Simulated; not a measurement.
**PdS2 monolayer (2H): phonon inputs changed**

Which inputs matter for the phonons of PdS2 monolayer (2H), and which break the run?

Calculated with an electronic-structure code; DFT PBEsol, scalar-relativistic, plane waves, PAW.

### 1. The starting structure

The cell holds 3 atoms: 1 Pd and 2 S. Cell: a = 3.828 Å, b = 3.828 Å, c = 30.000 Å, α = 90.0°, β = 90.0°, γ = 120.0°. Vacuum lies along c.

### 2. Linear response at the zone centre

The cell comes from relaxations at this level that are not shown. The zone centre comes first: it holds the modes that light can see, as far as symmetry allows. No field response is asked, since the mesh shows no gap.

Input file input.yaml:

```yaml
crystal:
  lattice:
    - [3.8276359963, 0.0, 0.0]
    - [-1.9138179982, 3.3148300093, 0.0]
    - [0.0, 0.0, 30.0]
  atoms:
    - { symbol: Pd, position: [0.3333333333, 0.6666666667, 0.3333333333] }
    - { symbol: S, position: [0.6666666667, 0.3333333333, 0.3679734375] }
    - { symbol: S, position: [0.6666666667, 0.3333333333, 0.2986932292] }
  periodic: [true, true, false]
kpoints:
  mp_grid: { grid: [12, 12, 1] }
hamiltonian:
  xc: pbesol
scf:
  occupations: { method: methfessel_paxton, width: 0.15 }
output:
  eigenvalues: true
phonons:
  method: dfpt
```

Command:

```bash
$ dft run input.yaml --threads 8 --pin off --max-ram 14336MiB --backend cpu --events-out ev --progress --plain --runs-dir out
```

Numbers of over 12 decimals in the logs are rounded to 6 here.

Output:

```text
Engine: dft, aarch64-unknown-linux-gnu
Pseudopotentials: kind: paw
Pseudopotential: Pd, paw, valence charge 18, recommended cutoff 420 eV (normal), Pd.paw
Pseudopotential: S, paw, valence charge 6, recommended cutoff 420 eV (normal), S.paw
Functional definition: PBEsol
  exchange = pbesol_x
  correlation = pbesol_c
Crystal: 3 atoms, lattice volume = 380.639 Å³
Basis set: ecut = 420 eV, 7445 PW (Γ), exchange–correlation on 54×54×432 points (8 copies of the dense FFT grid, shifted against one another)
Bands: 19, of which v1, the nominal top of the filled ones, is band 15 counted from 1 (14 counted from 0)
Symmetry: 12 space group operations
k-points: 43 of 144 (irreducible under 2 space group operations, time reversal used)
Non-local potential: Pd, projectors of the file, l = 0: 2, l = 1: 2, l = 2: 2, l = 3: 1
Non-local potential: S, projectors of the file, l = 0: 2, l = 1: 2, l = 2: 2
PAW form: soft (Blöchl's): semilocal exchange-correlation on the pseudo side does not see the compensation charge
PAW frozen core: Pd, regenerated for the run's functional, and the local potential with it (the file was generated under x = pbe(κ = 0.804, μ = 0.219515), c = pbe(β = 0.066725))
PAW frozen core: S, regenerated for the run's functional, and the local potential with it (the file was generated under x = pbe(κ = 0.804, μ = 0.219515), c = pbe(β = 0.066725))
PAW one-centre angular grid: Pd, 590 points (default); XC on 64 Gauss nodes
PAW one-centre angular grid: S, 110 points (default); XC on 64 Gauss nodes
Initial density: superposition of atomic densities (neutral atoms: chi_scale 0, normalization atom), corrected by the library's trained network
Initial wavefunctions: pseudopotential atomic-orbital guess
Functional: x = pbesol(κ = 0.804, μ = 0.123457), c = pbesol(β = 0.046)
SCF iter   1: F=—  HF=-8676.289823 eV  |F-HF|=—  |Δ(HF+E_count)|=         —  Δρ=4.52e-3  dr2=1.20e-1  ethr=1.77e-3  ⟨swp⟩=12.7  Hψ=7094  notcnv=0
preconditioner: auto → LDOS  [metal: Δε(μ)=0.048 eV  Ē_g=8.695 eV  σ=0.150 eV  W_gap=0.26  n_scr=16 (ndim 8)  ℏωp=8.9 eV  f_vac=0.814  D(μ)=0.56/eV (n_scr^D=4)  β→1.0]
SCF iter   2: F=—  HF=-8676.288855 eV  |F-HF|=—  |Δ(HF+E_count)|=   9.68e-4  S|Δr|=    0.00e0  Δρ=3.49e-3  dr2=7.44e-2  ethr=4.02e-4  ⟨swp⟩=3.5  Hψ=2267  notcnv=0
SCF iter   3: F=—  HF=-8676.271115 eV  |F-HF|=—  |Δ(HF+E_count)|=   1.77e-2  S|Δr|=    0.00e0  Δρ=7.61e-4  dr2=2.87e-3  ethr=2.48e-4  ⟨swp⟩=2.3  Hψ=1490  notcnv=0
SCF iter   4: F=—  HF=-8676.270397 eV  |F-HF|=—  |Δ(HF+E_count)|=   7.18e-4  S|Δr|=    0.00e0  Δρ=1.21e-4  dr2=5.74e-5  ethr=9.56e-6  ⟨swp⟩=3.0  Hψ=1751  notcnv=0
SCF iter   5: F=—  HF=-8676.270456 eV  |F-HF|=—  |Δ(HF+E_count)|=   5.89e-5  S|Δr|=    0.00e0  Δρ=5.22e-5  dr2=1.41e-5  ethr=1.91e-7  ⟨swp⟩=3.0  Hψ=1838  notcnv=0
SCF iter   6: F=—  HF=-8676.270464 eV  |F-HF|=—  |Δ(HF+E_count)|=   7.24e-6  S|Δr|=    0.00e0  Δρ=9.08e-6  dr2=2.03e-7  ethr=4.69e-8  ⟨swp⟩=3.1  Hψ=1713  notcnv=0
SCF iter   7: F=—  HF=-8676.270552 eV  |F-HF|=—  |Δ(HF+E_count)|=   8.87e-5  S|Δr|=    0.00e0  Δρ=2.19e-6  dr2=9.37e-9  ethr=6.76e-10  ⟨swp⟩=3.2  Hψ=1832  notcnv=0
SCF iter   8: F=—  HF=-8676.270552 eV  |F-HF|=—  |Δ(HF+E_count)|=   1.84e-7  S|Δr|=    0.00e0  Δρ=1.88e-7  dr2=1.13e-10  ethr=3.12e-11  ⟨swp⟩=3.1  Hψ=1677  notcnv=0
SCF iter   9: F=-8676.270552 eV  HF=-8676.270552 eV  |F-HF|=2.11e-10  |Δ(HF+E_count)|=   1.75e-9  S|Δr|=    0.00e0  Δρ=3.46e-8  dr2=2.19e-12  ethr=1.00e-12  ⟨swp⟩=16.7  Hψ=6938  notcnv=0
SCF 1 converged in 9 iterations: F = -8676.270552 eV  dr2 = 2.19e-12
  greatest PAW one-centre occupation: 0.999 electrons in one spin orbital (limit 2), on the Pd atom at site 0 (counted from 0), in its partial waves of l = 0
DFPT response loops at Γ: preconditioner auto → none (partly filled bands, converged f_vac=0.810); β = 0.50; Broyden in place of MSR1
SCF converged after 9 iterations
Stability not checked: this state was not tested for a lower state beside it, because cold or Methfessel-Paxton smearing, or corrected tetrahedra, fill the levels in a way that the test cannot read (fill_not_monotonic; see scf.lower_state_search)
Free energy (F): -8676.270552 eV
Harris-Foulkes:  -8676.270552 eV  (|F-HF|=2.11e-10)
Internal energy: -8676.271498 eV  (E = F + TS)
E sigma→0 (E₀):  -8676.270789 eV
Entropy (-TS):   0.000946 eV (0.315 meV/atom)
Fermi energy:    -4.071289 eV
Step filling:    the computed levels leave a gap of 0.0000 eV = 0.0 smearing widths at the electron count; against every level under it full and every level over it empty, smearing changes F+E_penalty+E_count by -0.197 meV and its σ→0 estimate by -0.433 meV
--- Per-component energies (eV) ---
  E_band       = -724.578044
  E_kinetic    = 726.211161
  E_local      = -45001.345804  (includes V_loc(G=0)·N_el)
  E_nonlocal   = 278.318370
  E_hartree    = 21998.141223
  E_xc         = -358.163506
  E_vxc        = -383.574044  (∫ρ·V_xc dr)
  E_paw        = -4853.862539  (= ΣΔE_a)
  E_vpaw       = -340.470486  (= ΣTr[D̂ρ^β])
  E_aug_tail   = 0.000214  (compensation charges beyond the density's cutoff)
  E_ewald      = 18534.002960
  E_core_change = 0.426423  (= ΣΔE_core)
  E_smearing   = 0.000946  (= −TS)
  E_closure    = -0.000000  (closes the sum)
  Σ components = -8676.270552   (vs F -8676.270552, Δ=0.00e0)
--- Band table (eV; the first three rows and the last of 43) ---
  k-point 0: bands = [... 11 lower, -6.1688, -4.0732, -4.0732, -4.0645, -4.0645, -3.1332, -2.6354, -0.2891]
  k-point 1: bands = [... 11 lower, -6.2131, -4.4292, -4.2532, -4.2262, -4.0076, -3.0610, -2.2391, -0.2067]
  k-point 2: bands = [... 11 lower, -6.3622, -5.0858, -4.6710, -4.6418, -3.8356, -2.8600, -1.5032, 0.0312]
  k-point 42: bands = [... 11 lower, -7.3644, -7.0812, -6.0912, -6.0210, -3.4398, -1.8837, 1.3394, 1.5454]
--- Phonons (Γ-DFPT): 4 representative perturbations + reference, on 43 of 144 k-points (Σ response iterations 23) ---
  k mesh reduced under 2 symmetry operations, with k and −k counted as one. Each operation leaves every solved perturbation unchanged. A smaller set is not used because it would not reduce the number of displacements times k-points to solve
  ASR residual: 7.302e-5 → 0.000e0 eV/Å²; symmetrization residual: 1.227e-5 eV/Å²
  ASR residual per site (eV/Å²): 3.65e-5 7.30e-5 7.30e-5
  Γ frequencies (cm⁻¹): -118.95 -118.95 0.00 0.00 0.00 81.78 174.21 174.21 484.26
  non-analytic LO–TO correction: not included (Born effective charges unavailable; polar crystals: no LO–TO splitting at Γ)
```

Wall time 28 s (8 threads of Arm Neoverse V2, shared host); peak memory 1.6 GiB.

This step gave:

* gap on the k-mesh: 0 eV
* sum-rule residual before enforcement: 7.30e-5 eV/Å²
* point group: -6m2
* area per atom: 4.229 Å²
* highest optical mode at the zone centre (no LO-TO term): 484.3 cm⁻¹
* lowest optical zone-centre mode: -119.0 cm⁻¹

Patterns of degenerate modes are one choice out of their space. Modes at Γ, with each element's share of the kinetic energy (negative means imaginary):

```
mode  frequency (cm⁻¹)  symmetry  Pd %  S %
   1            -119.0        E'    38   62
   2            -119.0        E'    38   62
   3               0.0  acoustic    62   38
   4               0.0  acoustic    62   38
   5               0.0  acoustic    62   38
   6              81.8      A2''    38   62
   7             174.2       E''     0  100
   8             174.2       E''     0  100
   9             484.3       A1'     0  100
```

Displacements in mode 2 (-119.0 cm⁻¹), the largest set to 1:
```
Pd1  0.00  0.60  0.00
S2   0.00 -1.00  0.00
S3   0.00 -1.00  0.00
```

Displacements in mode 9 (484.3 cm⁻¹), the largest set to 1:
```
Pd1  0.00  0.00  0.00
S2   0.00  0.00  1.00
S3   0.00  0.00 -1.00
```

Before it was imposed, the acoustic sum rule was missed by 7.3e-5 eV/Å². Small misses are needed for a sound result but don't prove that mesh and cutoff are converged. The lowest optical mode is imaginary, 119.0i cm⁻¹, so the energy falls along it.

### 3. Phonons on a q mesh

Stability and thermal properties need the whole zone. Linear response on a 3×3×1 q mesh gives force constants as far as a supercell of that size would.

input.yaml: that of step 2 with these lines changed.

```diff
@@ -20 +20,10 @@
   method: dfpt
+  qmesh: [3, 3, 1]
+  temperatures: { t_max: 1000, t_step: 50 }
+  qpath:
+    path:
+      - [0.0, 0.0, 0.0]
+      - [0.5, 0.0, 0.0]
+      - [0.33333333, 0.33333333, 0.0]
+      - [0.0, 0.0, 0.0]
+    npoints: 10
```

Output:

```text
[...]
Crystal: 3 atoms, lattice volume = 380.639 Å³
Basis set: ecut = 420 eV, 7445 PW (Γ), exchange–correlation on 54×54×432 points (8 copies of the dense FFT grid, shifted against one another)
Bands: 19, of which v1, the nominal top of the filled ones, is band 15 counted from 1 (14 counted from 0)
Symmetry: 12 space group operations
k-points: 19 of 144 (time reversal used)
[...]
SCF iter   1: F=—  HF=-8676.289767 eV  |F-HF|=—  |Δ(HF+E_count)|=         —  Δρ=4.53e-3  dr2=1.21e-1  ethr=1.77e-3  ⟨swp⟩=12.4  Hψ=3063  notcnv=0
[...]
SCF iter   9: F=-8676.270552 eV  HF=-8676.270552 eV  |F-HF|=1.35e-10  |Δ(HF+E_count)|=   1.36e-9  S|Δr|=    0.00e0  Δρ=2.90e-8  dr2=1.87e-12  ethr=1.00e-12  ⟨swp⟩=16.0  Hψ=3039  notcnv=0
SCF 1 converged in 9 iterations: F = -8676.270552 eV  dr2 = 1.87e-12
[...]
NSCF: frozen V_eff on 19 k-points
WARN: eigensolver did not converge (k=0): 1 band(s) unlocked after 2 eigensolves, warm-restarted (20 sweeps on the last) at ethr=1.22e-12 eV (storage-precision floor; scheduled 1.00e-12 eV) (lowest unlocked band 18, counted from 0; max residual 1.31e-4 eV among the unlocked bands, 1.31e-4 eV over every band; other slots of this pass that fall short are told together in one closing line; warning suppressed until the next SCF loop or pass starts)
WARN: eigensolver did not converge in 10 slots of this pass, the one above among them; of largest residual over every band (k=1): 1 band(s) unlocked (lowest unlocked band 18, counted from 0; max residual 1.67e-3 eV among the unlocked bands, 1.67e-3 eV over every band); of lowest unlocked band (k=0): band 18
[...]
DFPT response loops at q = (0, 0, 0) (fractional): preconditioner auto → none (partly filled bands, converged f_vac=0.810); β = 0.50; Broyden in place of MSR1
[...]
SCF converged after 9 iterations
[...]
Free energy (F): -8676.270552 eV
[...]
Internal energy: -8676.271498 eV  (E = F + TS)
E sigma→0 (E₀):  -8676.270789 eV
Entropy (-TS):   0.000946 eV (0.315 meV/atom)
Fermi energy:    -4.071289 eV
[...]
--- Band table (eV; the first three rows and the last of 19) ---
  k-point 0: bands = [... 11 lower, -6.1688, -4.0732, -4.0732, -4.0645, -4.0645, -3.1332, -2.6354, -0.2891]
  k-point 1: bands = [... 11 lower, -6.2131, -4.4292, -4.2532, -4.2262, -4.0076, -3.0610, -2.2391, -0.2067]
  k-point 2: bands = [... 11 lower, -6.3622, -5.0858, -4.6710, -4.6418, -3.8356, -2.8600, -1.5032, 0.0312]
  k-point 18: bands = [... 11 lower, -7.2442, -6.9491, -6.8341, -6.1669, -3.4289, -1.7409, 1.6456, 2.1267]
--- Phonons (Γ-DFPT): 4 representative perturbations + reference (Σ response iterations 21) ---
  ASR residual: 6.364e-5 → 0.000e0 eV/Å²; symmetrization residual: 3.539e-5 eV/Å²
  ASR residual per site (eV/Å²): 5.83e-5 6.36e-5 6.36e-5
  Γ frequencies (cm⁻¹): -118.95 -118.95 0.00 0.00 0.00 81.78 174.21 174.21 484.26
--- Phonons (arbitrary-q DFPT): 3 irreducible q on the 3×3×1 mesh ---
  q = [0.0000, 0.0000, 0.0000] (star 1, of the zone-centre solve; hermiticity 5.03e-6, symmetrization 9.03e-11): -118.95 -118.95 -0.00 -0.00 0.00 81.78 174.21 174.21 484.26
  q = [0.0000, 0.3333, 0.0000] (star 6, 6 solved perturbations on 78 of 144 k-point pairs; hermiticity 6.01e-6, symmetrization 5.58e-9): 26.20 55.50 98.43 150.26 160.54 189.94 195.01 255.80 463.87
  q = [0.3333, 0.3333, 0.0000] (star 2, 4 solved perturbations in 218 linear systems a pass and spin channel, the states on 78 of 144 k-point pairs; hermiticity 1.17e-6, symmetrization 1.45e-7): 70.00 85.97 91.10 145.81 166.55 172.03 244.48 271.11 449.15
  sum rule: each row above includes the acoustic sum rule's correction from the zone centre's row sums; it moved no ω² by more than (0.73 cm⁻¹)²
  mesh force constants: q→R imaginary residual 0.00e0; ASR residual 6.364e-5 → 0.000e0 eV/Å²; symmetrization residual 1.066e-14 eV/Å²
  interpolated dispersion: 31 rows × 9 modes
  density of states and harmonic sums: on the 21×21×1 q-mesh, interpolated from the force constants of a 3×3×1 supercell (no non-analytic term)
  largest difference from the sums on the solved wave vectors: F 2.01e-2 eV, S 2.48e-5 and C_V 6.30e-6 eV/K
  zero-point energy: 0.095482 eV/cell   skipped modes (ω ≤ 0): 37, of them read as no rigid motion or as one in doubt: 34 (6.032e-1 modes/cell left out, lowest -118.95 cm⁻¹)   left out of the sums: 6.78e-2 of the cell's modes: C_V's classical limit lies that fraction below 3 k_B per atom; for a crystal, a wire or a layer, F and S can be off by more, and a phonons.interpolated_qmesh denser along its periods is the remedy for the sampling
```

The job ended after 97 s (8 threads; peak memory 2 GiB; 12 min of CPU time).

Numbers from this step:

- sum-rule residual before enforcement: 6.36e-5 eV/Å²
- lowest frequency on the path: -119.0 cm⁻¹
- highest frequency on the path or at a solved wavevector: 484.3 cm⁻¹
- lowest mode on the q mesh (acoustic modes at Γ apart): -119.0 cm⁻¹

Frequencies (cm⁻¹) solved at each irreducible wavevector; negative means imaginary. Frequencies by wavevector, by row:

```
q in reciprocal lattice units  star  mode 1  mode 2  mode 3  mode 4  mode 5  mode 6  mode 7  mode 8  mode 9
                        0 0 0     1    -119    -119       0       0       0    81.8   174.2   174.2   484.3
                   0 0.3333 0     6    26.2    55.5    98.4   150.3   160.5   189.9     195   255.8   463.9
              0.3333 0.3333 0     2      70      86    91.1   145.8   166.6     172   244.5   271.1   449.1
```

Symmetry leaves 3 wavevectors to solve. The lowest mode among them, the acoustic zeros apart, lies at Γ and is imaginary, 119.0i cm⁻¹, so the energy falls along it.

### 4. Test: one atom moved

The change under test: one atom moved. Away from rest the second derivatives are not those of a minimum. Against the base run the input also has no q mesh and a cap on SCF iterations.

Input file input.yaml:

```yaml
crystal:
  lattice:
    - [3.8276359963, 0.0, 0.0]
    - [-1.9138179982, 3.3148300093, 0.0]
    - [0.0, 0.0, 30.0]
  atoms:
    - { symbol: Pd, position: [0.3542339624, 0.6666666667, 0.3333333333] }
    - { symbol: S, position: [0.6666666667, 0.3333333333, 0.3679734375] }
    - { symbol: S, position: [0.6666666667, 0.3333333333, 0.2986932292] }
  periodic: [true, true, false]
kpoints:
  mp_grid: { grid: [12, 12, 1] }
hamiltonian:
  xc: pbesol
scf:
  occupations: { method: methfessel_paxton, width: 0.15 }
  max_iter: 50
output:
  eigenvalues: true
phonons:
  method: dfpt
```

Output:

```text
[...]
Crystal: 3 atoms, lattice volume = 380.639 Å³
Basis set: ecut = 420 eV, 7445 PW (Γ), exchange–correlation on 54×54×432 points (8 copies of the dense FFT grid, shifted against one another)
Bands: 19, of which v1, the nominal top of the filled ones, is band 15 counted from 1 (14 counted from 0)
Symmetry: 2 space group operations
k-points: 74 of 144 (irreducible under 1 space group operation, time reversal used)
[...]
SCF iter   1: F=—  HF=-8676.289690 eV  |F-HF|=—  |Δ(HF+E_count)|=         —  Δρ=4.43e-3  dr2=1.09e-1  ethr=1.77e-3  ⟨swp⟩=12.3  Hψ=12176  notcnv=0
[...]
SCF iter  10: F=-8676.272438 eV  HF=-8676.272438 eV  |F-HF|=4.55e-11  |Δ(HF+E_count)|=   1.90e-9  S|Δr|=    0.00e0  Δρ=1.97e-8  dr2=2.22e-12  ethr=1.00e-12  ⟨swp⟩=15.1  Hψ=11298  notcnv=0
SCF 1 converged in 10 iterations: F = -8676.272438 eV  dr2 = 2.22e-12
[...]
SCF converged after 10 iterations
[...]
Free energy (F): -8676.272438 eV
[...]
Internal energy: -8676.273673 eV  (E = F + TS)
E sigma→0 (E₀):  -8676.272747 eV
Entropy (-TS):   0.001235 eV (0.412 meV/atom)
Fermi energy:    -4.074265 eV
[...]
--- Band table (eV; the first three rows and the last of 74) ---
  k-point 0: bands = [... 11 lower, -6.1765, -4.3255, -4.2092, -3.9736, -3.8099, -3.1272, -2.6061, -0.2901]
  k-point 1: bands = [... 11 lower, -6.2214, -4.4914, -4.4093, -4.2116, -3.8450, -3.0539, -2.2115, -0.2078]
  k-point 2: bands = [... 11 lower, -6.3724, -5.1273, -4.7358, -4.6344, -3.7757, -2.8499, -1.4814, 0.0298]
  k-point 73: bands = [... 11 lower, -7.2680, -6.9689, -6.4417, -5.8092, -3.3192, -1.7939, -0.1814, 1.4217]
[...]
k mesh reduced under 1 symmetry operation, with k and −k counted as one. Each operation leaves every solved perturbation unchanged. A smaller set is not used because it would not reduce the number of displacements times k-points to solve
  ASR residual: 1.034e-4 → 0.000e0 eV/Å²; symmetrization residual: 2.185e-5 eV/Å²
  ASR residual per site (eV/Å²): 7.18e-5 1.03e-4 1.03e-4
  Γ frequencies (cm⁻¹): -86.03 0.00 0.00 0.00 122.12 166.48 185.06 204.37 485.67
[...]
```

Elapsed: 62 s, on 8 threads; peak memory 2.1 GiB.

The run finished. A setting was moved off its sound value on purpose, so it serves as a test and not as the result.

The fault put into the input: an atom off its rest position.

(Part 1 of 2 ends here.)

[Logs are printed without paths, hosts, clocks, repeated set-up lines and the standing remarks that a program may print on its own settings, such as how far it seeks lower states.]

[Hosts, paths, dates, database ids (printed as entryN), source tags and the programs' standing remarks are cut or masked in the printed files.]
